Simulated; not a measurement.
# From PBE to G0W0: SiSe2 (1T monolayer)

How far does one-shot GW move the PBE gap of SiSe2 (1T monolayer)?

Main program and level: unnamed code; PBE, then G0W0 on it, plane waves, PAW.

Most raw output is cut from this account.

In doubt: masses and optical values from hybrid runs of this build are listed as unsure (in some of the runs), which bears on the screening that GW takes from such a start.

## (1) Set-up

The cell holds 3 atoms: 1 Si and 2 Se. Its edges and angles: a = 3.421 Å, b = 3.421 Å, c = 32.800 Å, α = 90.0°, β = 90.0°, γ = 120.0°. Vacuum lies along c.

The start is a generated structure, not a measured one. The Coulomb interaction is cut off across the vacuum.

## (2) Relaxation

The structure is relaxed first.

This step: DFT, PBE, plane waves, PAW; PAW set soft_1.

File input.yaml:

```yaml
crystal:
  lattice:
    - [3.4209291, 0.0, 0.0]
    - [-1.71046455, 2.9626115051, 0.0]
    - [0.0, 0.0, 32.8]
  atoms:
    - { symbol: Si, position: [0.0, 0.0, 0.5] }
    - { symbol: Se, position: [0.3333333333, 0.6666666667, 0.5423796825] }
    - { symbol: Se, position: [0.6666666667, 0.3333333333, 0.4576203175] }
  periodic: [true, true, false]
kpoints:
  mp_grid: { grid: [9, 9, 1] }
hamiltonian:
  xc: pbe
  pseudopotentials: { kind: paw, paw: { folder: soft_1 } }
scf:
  occupations: { method: fermi_dirac, width: 0.02 }
relax:
  f_tol: 0.01
  max_steps: 100
  cell: {}
```

Run with:

```bash
$ dft run input.yaml --threads 4 --pin off --max-ram 17510MiB --backend cpu --events-out ev --progress --plain --runs-dir out
```

Wall time 7 s (4 threads of Arm Neoverse V1, shared host); peak memory 0.62 GiB; 25 s of CPU time.

Step by step:

```csv
step,energy less that of the first step (eV),largest force component (eV/Å),volume (Å³)
1,0.0000,0.9639,332.42
2,-0.0923,0.2004,339.71
3,-0.1111,0.0253,350.21
4,-0.1112,0.0021,349.61
5*,-0.1114,0.0020,349.61
```

Relaxation steps marked * repeat the geometry before them on a plane-wave basis chosen anew for their cell, so energy and pressure can jump there.

Forces are held to the 12 operations that the run works with; a distortion that breaks them can't arise in this run.

| cell as run | before | after | change |
| --- | --- | --- | --- |
| a (Å) | 3.421 | 3.508 | +2.6 % |
| b (Å) | 3.421 | 3.508 | +2.6 % |

The atoms that moved most (Å, along periodic axes as changes of fractional coordinates times the final cell, across vacuum about the mean position):

```
atom     dx     dy      dz  length
 Se2  0.000  0.000   0.046   0.046
 Se3  0.000  0.000  -0.046   0.046
```

The relaxed structure:

```xyz
3
Lattice="3.5082 0.0000 0.0000 -1.7541 3.0382 0.0000 0.0000 0.0000 32.8000" Properties=species:S:1:pos:R:3
Si    0.0000    0.0000   16.4000
Se    0.0000    2.0255   17.8363
Se    1.7541    1.0127   14.9637
```

## (3) Bands along the symmetry lines

Levels along a band path and on the mesh show where this functional puts the band edges.

The cell differs from the one that the last finished run ended in (c 32.800 → 28.900 Å).

File input.yaml:

```yaml
crystal:
  lattice:
    - [3.5082383166, 0.0, 0.0]
    - [-1.7541191583, 3.0382235047, 0.0]
    - [0.0, 0.0, 28.9]
  atoms:
    - { symbol: Si, position: [0.0, 0.0, 0.5] }
    - { symbol: Se, position: [0.3333333333, 0.6666666667, 0.5496987747] }
    - { symbol: Se, position: [0.6666666667, 0.3333333333, 0.4503012253] }
  periodic: [true, true, false]
kpoints:
  mp_grid: { grid: [6, 6, 1] }
  band_path:
    path:
      - [0, 0, 0]
      - [0.5, 0, 0]
      - [0.3333333333333, 0.3333333333333, 0]
      - [0, 0, 0]
    npoints: 10
hamiltonian:
  xc: pbe
  pseudopotentials: { kind: paw, paw: { folder: soft_1 } }
scf:
  occupations: { method: fermi_dirac, width: 0.02 }
  n_extra_bands: 5
output:
  eigenvalues: true
  forces: true
  stress: true
  write_density: true
  write_potential: true
  elf: true
  volumetric_format: npy
```

Run time: 2.6 s. Hardware: 4 threads; peak memory 0.57 GiB.

Numbers from this step:

```
filled bands                    : 18
gap                             : 0.4780 eV
valence top at                  : k = (0.150, 0.000, 0.000)
conduction bottom at            : M
least direct gap                : 1.087 eV
cell height                     : 28.9 Å
thickness between outer atoms   : 2.873 Å
ionisation potential (top face) : 5.646 eV
electron affinity (top face)    : 5.168 eV
```

Over mesh and path the gap is 0.478 eV, from k = (0.150, 0.000, 0.000) to k = (0.500, 0.000, 0.000). The least direct gap found is 1.087 eV, at k = (0.500, 0.000, 0.000).

The electronic bands at the labelled points (eV, zero at the top of the highest nominally filled band):

| point | band 15 | band 16 | band 17 | band 18 | band 19 | band 20 | band 21 | band 22 |
| --- | --- | --- | --- | --- | --- | --- | --- | --- |
| Γ | -0.52 | -0.52 | -0.32 | -0.32 | 2.22 | 3.48 | 4.32 | 4.32 |
| halfway | -2.55 | -2.14 | -1.13 | -0.17 | 1.91 | 4.46 | 5.42 | 5.47 |
| M | -2.91 | -2.82 | -1.16 | -0.61 | 0.48 | 4.22 | 4.90 | 5.52 |
| halfway | -4.10 | -3.20 | -1.33 | -1.05 | 1.72 | 5.05 | 5.45 | 5.91 |
| K | -4.72 | -4.30 | -1.22 | -1.22 | 2.03 | 5.50 | 5.50 | 6.54 |
| halfway | -3.73 | -1.90 | -1.41 | -0.69 | 2.66 | 4.50 | 5.58 | 5.69 |
| Γ | -0.52 | -0.52 | -0.32 | -0.32 | 2.22 | 3.48 | 4.32 | 4.32 |

Valence density in the ca plane at fractional y = 0.000, with atoms of Si within 0.2 Å of it. It is the smooth field of the valence electrons, not physical close to the nuclei.

Values in e/Å³, 5 rows by 16 columns, each cell a mean:
```
0.00 0.00 0.00 0.00 0.00 0.00 0.04 0.17 0.30 0.30 0.13 0.02 0.00 0.00 0.00 0.00
0.00 0.00 0.00 0.00 0.00 0.01 0.10 0.30 0.29 0.30 0.27 0.06 0.00 0.00 0.00 0.00
0.00 0.00 0.00 0.00 0.00 0.01 0.14 0.41 0.23 0.27 0.38 0.09 0.01 0.00 0.00 0.00
0.00 0.00 0.00 0.00 0.00 0.01 0.08 0.26 0.32 0.32 0.22 0.05 0.00 0.00 0.00 0.00
0.00 0.00 0.00 0.00 0.00 0.00 0.03 0.16 0.26 0.28 0.11 0.02 0.00 0.00 0.00 0.00
```
Columns run along c (16.0 Å, from fractional 0.20 to 0.75 of the cell), rows up along a (3.5 Å). Atoms in or near the plane, at fractional coordinates: Si at (0.50, 0.00).

Electrostatic potential energy in the ca plane at fractional y = 0.000, with atoms of Si within 0.2 Å of it. With pseudopotentials it is smooth inside the atoms' cores, unlike the true potential.

Ten even steps from '0' (-28 eV) to '9' (0 eV), each cell a mean:
```
99999999999999999999861010168999999999999999
99999999999999999999874101578999999999999999
99999999999999999998777666777899999999999999
99999999999999999987667888766789999999999999
99999999999999999986567888765689999999999999
99999999999999999987777777777789999999999999
99999999999999999998876424678899999999999999
99999999999999999999872000378999999999999999
99999999999999999999860050168999999999999999
```
Columns run along c (16.0 Å, from fractional 0.20 to 0.75 of the cell; values clipped at the 3rd and 97th percentile), rows up along a (3.5 Å). Atoms in or near the plane, at fractional coordinates: Si at (0.50, 0.00).

## (4) G0W0 on the 6×6×1 mesh

G0W0 replaces the xc potential by a self-energy built once from the orbitals of the start. Levels are corrected in the window of bands that the input names, at points of the mesh.

This step: G0W0 on PBE, plane waves, PAW; PAW set soft_1.

input.yaml, the sections that differ from step 3:

```yaml
kpoints:
  mp_grid: { grid: [6, 6, 1] }
scf:
  occupations: { method: fixed }
  convergence: { dr2_threshold: 1.0e-10 }
gw:
  n_empty_bands: 597
  ecut_chi: 90.0
  qp_bands: [v2, c2]
  qp_kpoints: band_edges
  screening: { model: contour_deformation }
# crystal, hamiltonian: as in step 3
# output: removed
```

The job ended after 4.6 min (4 threads; peak memory 3.7 GiB).

This step gave:

```
bands summed                                    : 615
plane waves in the screening matrix             : 615
q-points in the mesh                            : 36
G0W0 gap over the corrected points              : 1.526 eV
k of the valence top                            : 0, 0.1667, 0
k of the conduction bottom                      : 0, -0.5, 0
starting gap on the mesh                        : 0.4903 eV
Z at the valence top                            : 0.7388
Z at the conduction bottom                      : 0.7532
least direct G0W0 gap over the corrected points : 2.153 eV
```

Over 5 of 7 irreducible mesh points the G0W0 gap is 1.526 eV, from k = (0.000, 0.167, 0.000) to k = (0.000, -0.500, 0.000). The PBE gap of this run on the mesh is 0.490 eV. The two states that bound the G0W0 gap lie that far apart at the start, so the correction of the gap is 1.526 − 0.490 = +1.036 eV.

Labels follow the order of the start: v1 is the top filled band, c1 the lowest empty one; levels that stay degenerate share a row, the window can cut a multiplet, doubted levels are not marked in this list, bands outside the window were not corrected, and the list may be a part of the corrected levels. The levels before and after the correction (eV, zero at the valence-band top of each column):

```csv
,conduction bottom,valence top
Kohn-Sham,0.49,0.00
G0W0,1.53,0.00
```

|  | level | occupation | energy (eV) |
| --- | --- | --- | --- |
| Kohn-Sham | (0 0.167 0) v2 | 2 | -1.255 |
| Kohn-Sham | (0 0.167 0) v1 | 2 | 0.000 |
| Kohn-Sham | (0 0.167 0) c1 | 0 | 2.708 |
| Kohn-Sham | (0 0.167 0) c2 | 0 | 4.116 |
| Kohn-Sham | (0 -0.5 0) v2 | 2 | -1.151 |
| Kohn-Sham | (0 -0.5 0) v1 | 2 | -0.596 |
| Kohn-Sham | (0 -0.5 0) c1 | 0 | 0.490 |
| Kohn-Sham | (0 -0.5 0) c2 | 0 | 4.229 |
| G0W0 | (0 0.167 0) v2 | 2 | -1.426 |
| G0W0 | (0 0.167 0) v1 | 2 | 0.000 |
| G0W0 | (0 0.167 0) c1 | 0 | 3.853 |
| G0W0 | (0 0.167 0) c2 | 0 | 5.234 |
| G0W0 | (0 -0.5 0) v2 | 2 | -1.269 |
| G0W0 | (0 -0.5 0) v1 | 2 | -0.626 |
| G0W0 | (0 -0.5 0) c1 | 0 | 1.526 |
| G0W0 | (0 -0.5 0) c2 | 0 | 5.322 |

The parts of the quasiparticle energy for the two states that bound the G0W0 gap, in eV on the run's own scale (QP = start + Σx + Σc − Vxc, with Σc at the quasiparticle energy):

| edge | k | band | start | Σx | Σc | Vxc | Z | QP |
| --- | --- | --- | --- | --- | --- | --- | --- | --- |
| valence top | (0.000, 0.167, 0.000) | 18 | −5.658 | −17.554 | 1.322 | −15.631 | 0.739 | −6.259 |
| conduction bottom | (0.000, -0.500, 0.000) | 19 | −5.168 | −9.544 | −2.983 | −12.961 | 0.753 | −4.733 |

## (5) Spin-orbit coupling in PBE

This run has two-component orbitals with spin-orbit coupling.

This step: DFT, PBE with spin-orbit coupling, plane waves, PAW; PAW set soft_1.

File input.yaml:

```yaml
crystal:
  lattice:
    - [3.5082383166, 0.0, 0.0]
    - [-1.7541191583, 3.0382235047, 0.0]
    - [0.0, 0.0, 28.9]
  atoms:
    - { symbol: Si, position: [0.0, 0.0, 0.5] }
    - { symbol: Se, position: [0.3333333333, 0.6666666667, 0.5496987747] }
    - { symbol: Se, position: [0.6666666667, 0.3333333333, 0.4503012253] }
  periodic: [true, true, false]
kpoints:
  mp_grid: { grid: [9, 9, 1] }
  band_path:
    path:
      - [0, 0, 0]
      - [0.5, 0, 0]
      - [0.3333333333333, 0.3333333333333, 0]
      - [0, 0, 0]
    npoints: 10
hamiltonian:
  xc: pbe
  pseudopotentials: { kind: paw_fr, paw: { folder: soft_1 } }
scf:
  occupations: { method: fermi_dirac, width: 0.02 }
  n_extra_bands: 10
magnetization:
  noncollinear: true
  spin_orbit: true
output:
  eigenvalues: true
  forces: true
  stress: true
```

The job ended after 33 s (4 threads; peak memory 1.2 GiB; 2.1 min of CPU time).

This step gave:

- filled bands: 36
- gap: 0.4841 eV
- valence top at: k = (0.150, 0.000, 0.000)
- conduction bottom at: M
- least direct gap: 1.076 eV
- cell height: 28.9 Å
- thickness between outer atoms: 2.873 Å
- ionisation potential (top face): 5.649 eV
- electron affinity (top face): 5.165 eV

Over mesh and path the gap is 0.484 eV, from k = (0.150, 0.000, 0.000) to k = (0.500, 0.000, 0.000). The least direct gap found is 1.076 eV, at k = (0.500, 0.000, 0.000). PBE+SOC against PBE: 0.484 − 0.478 = +0.006 eV. The runs also differ in mesh (6×6×1 and 9×9×1), so how much of this comes from spin-orbit coupling alone is not known.

## (6) Side by side

Each gap is the least one over the points named; times are wall times on shared hosts, not benchmarks. A G0W0 time includes the run's own self-consistent start. Rows marked * are further runs, not shown as steps, whose inputs differ from the G0W0 step on the same start in the columns given; solver thresholds can differ too. Symmetry makes (0.500, 0.000, 0.000) and (0.000, -0.500, 0.000) one point.

| level | mesh | files, cutoff | bands summed, screening | points | gap (eV) | valence top | conduction bottom | least direct gap (eV) | time |
| --- | --- | --- | --- | --- | --- | --- | --- | --- | --- |
| PBE | 6×6×1 | soft_1 PAW, 420 eV | - | mesh and path | 0.478 | (0.150, 0.000, 0.000) | (0.500, 0.000, 0.000) | 1.087 | 2.6 s |
| PBE+SOC | 9×9×1 | soft_1 PAW, 420 eV | - | mesh and path | 0.484 | (0.150, 0.000, 0.000) | (0.500, 0.000, 0.000) | 1.076 | 33 s |
| G0W0@PBE* | 6×6×1 | soft_1 PAW, 420 eV | 116, 27 eV | 5 of 7 irreducible mesh points | 1.304 | (0.000, 0.167, 0.000) | (0.000, -0.500, 0.000) | 1.983 | 17 s |
| G0W0@PBE* | 6×6×1 | soft_1 PAW, 420 eV | 295, 54 eV | 5 of 7 irreducible mesh points | 1.411 | (0.000, 0.167, 0.000) | (0.000, -0.500, 0.000) | 2.063 | 61 s |
| G0W0@PBE | 6×6×1 | soft_1 PAW, 420 eV | 615, 90 eV | 5 of 7 irreducible mesh points | 1.526 | (0.000, 0.167, 0.000) | (0.000, -0.500, 0.000) | 2.153 | 4.6 min |
| G0W0@PBE* | 6×6×1 | soft_1 PAW, 420 eV | 1115, 135 eV | 5 of 7 irreducible mesh points | 1.594 | (0.000, 0.167, 0.000) | (0.000, -0.500, 0.000) | 2.205 | 17 min |
| G0W0@PBE* | 9×9×1 | soft_1 PAW, 420 eV | 295, 54 eV | 10 of 12 irreducible mesh points | 1.550 | (0.000, 0.111, 0.000) | (0.000, 0.444, 0.000) | 2.182 | 3.4 min |
| G0W0@PBE* | 3×3×1 | soft_1 PAW, 420 eV | 295, 54 eV | 2 of 3 irreducible mesh points | 2.076 | Γ | (0.000, 0.333, 0.000) | 2.142 | 15 s |

## (7) Outcome

```json
{
 "PBE gap over mesh and path": "0.478 eV, from k = (0.150, 0.000, 0.000) to k = (0.500, 0.000, 0.000)",
 "G0W0@PBE gap over 5 of 7 irreducible mesh points": "1.526 eV, from k = (0.000, 0.167, 0.000) to k = (0.000, -0.500, 0.000)",
 "PBE+SOC gap over mesh and path": "0.484 eV",
 "GW settings": "6×6×1 mesh, 597 empty bands, screening to 90 eV, PAW set soft_1 files",
 "known limits": "finite bands, screening cutoff and k mesh; no spin-orbit coupling in G0W0; screening cutoff under 40 eV in some runs; crude mesh"
}
```

What this shows: Over 5 of 7 irreducible mesh points the G0W0 gap is 1.526 eV, from k = (0.000, 0.167, 0.000) to k = (0.000, -0.500, 0.000). The PBE gap of this run on the mesh is 0.490 eV. The two states that bound the G0W0 gap lie that far apart at the start, so the correction of the gap is 1.526 − 0.490 = +1.036 eV. The valence state moves by −6.259 − (−5.658) = −0.601 eV and the conduction state by −4.733 − (−5.168) = +0.435 eV, on the run's own scale; with 116 bands the edge states move by +0.026 and +0.839 eV, so the split between the edges depends on the bands and cutoff. Over mesh and path, PBE puts the valence top at k = (0.150, 0.000, 0.000), where no G0W0 correction was computed. The G0W0 gap over the whole zone is therefore not known from this run; at its settings it can only be equal to or under the 1.526 eV found, and no correction is carried over from another point. For the start itself the gap is 0.478 eV over mesh and path and 0.490 eV on the mesh of the G0W0 run. From 116 bands and 27 eV to 1115 bands and 135 eV the gap moves by 1.594 − 1.304 = +0.290 eV (rung by rung 1.304, 1.411, 1.526, 1.594 eV); bands and screening cutoff rise together, so their parts are not told apart. A line in one over the bands through the two highest rungs gives 1.594 + (1.594 − 1.526) × 615 / (1115 − 615) = 1.678 eV, and through the pair below 1.526 + (1.526 − 1.411) × 295 / (615 − 295) = 1.632 eV. The two differ by 0.046 eV, not under the 0.030 eV asked, so the law does not hold well over these rungs and the limit is not known. With the 9×9×1 mesh in place of the 6×6×1 mesh and all else as in the G0W0@PBE row with 295 bands, the gap differs by 1.550 − 1.411 = +0.139 eV, and that of the start by 0.571 − 0.490 = +0.081 eV; an edge lies at another k point, so this need not be the shift of one pair of states. With the 3×3×1 mesh in place of the 6×6×1 mesh and all else as in the G0W0@PBE row with 295 bands, the gap differs by 2.076 − 1.411 = +0.665 eV, and that of the start by 1.473 − 0.490 = +0.983 eV; an edge lies at another k point, so this need not be the shift of one pair of states. G0W0 on other starts in this series, not shown as steps and not all at these settings: 1.805 eV on HSE06 (6×6×1, soft_1 PAW, 295 bands, 54 eV). PBE+SOC against PBE: 0.484 − 0.478 = +0.006 eV. The runs also differ in mesh (6×6×1 and 9×9×1), so how much of this comes from spin-orbit coupling alone is not known. What spin-orbit coupling does to the G0W0 levels was not computed, so no sum with the G0W0 gap is formed. The G0W0 runs are scalar-relativistic. G0W0 is shown with one set of atomic data (soft_1 PAW), so the error from the files is not known here. A screening cutoff under 40 eV is crude: G0W0@PBE with 116 bands at 27 eV. The 3×3×1 mesh is crude for this cell: the images of its supercell lie only 11 Å apart.

[Paths, hosts, dates, memory and timing lines, banners, echoed tables and standing remarks are left out of the program output.]

[Logs are printed without paths, hosts, clocks, repeated set-up lines and the standing remarks that a program may print on its own settings, such as how far it seeks lower states.]

[Runs of the session that timed out or met a known fault of the program may be left out.]

[Cells called generated may have been cut or substituted from an entry of the Crystallography Open Database or the Materials Project.]

[Hosts, paths, dates, database ids (printed as entryN), source tags and the programs' standing remarks are cut or masked in the printed files.]
